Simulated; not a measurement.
```cif
data_bair2n2
_symmetry_space_group_name_H-M 'I4/mmm'
_symmetry_Int_Tables_number 139
_cell_length_a 4.0028
_cell_length_b 4.0028
_cell_length_c 10.6806
_cell_angle_alpha 90.000
_cell_angle_beta 90.000
_cell_angle_gamma 90.000
_cell_volume 171.13
loop_
_atom_site_label
_atom_site_type_symbol
_atom_site_symmetry_multiplicity
_atom_site_Wyckoff_symbol
_atom_site_fract_x
_atom_site_fract_y
_atom_site_fract_z
_atom_site_occupancy
Ir1 Ir 4 d 0.50000 0.00000 0.25000 1
Ba1 Ba 2 a 0.00000 0.00000 0.00000 1
N1 N 4 e 0.50000 0.50000 0.18906 1
_calc_subject 'BaIr2N2: relaxing a made-up structure'
_calc_method 'DFT, r2SCAN, plane-wave PAW, files of the set soft_1, scalar-relativistic, no spin, cell and ions relaxed at zero pressure; PAW set soft_1 (and 1 further level or step)'
_calc_program 'unnamed code'
_calc_settings_of_one_run 'cutoff 500 eV, 9×9×9 k-mesh, Fermi-Dirac occupations, smearing width 0.05 eV, PAW set soft 1'
_calc_cost '2 runs, 78 s in all on 4 threads of Arm Neoverse V1, shared host (the runs of this entry)'
_calc_notes 'Bands cross the Fermi level, so it is a metal or semimetal at this level. Spin-orbit coupling is left out, which can matter for elements this heavy. The runs have no spin, and magnetism wasn’t tested.'
_calc_space_group_relaxed 'I4/mmm'
_calc_conventional_cell 'a = 4.003, b = 4.003, c = 10.681 Å; α = 90.0°, β = 90.0°, γ = 90.0°'
_calc_volume_per_atom '17.11 Å³ (guess 18.20)'
```

[Logs are printed without paths, hosts, clocks, repeated set-up lines and the standing remarks that a program may print on its own settings, such as how far it seeks lower states.]

[Hosts, paths, dates, database ids (printed as entryN), source tags and the programs' standing remarks are cut or masked in the printed files.]
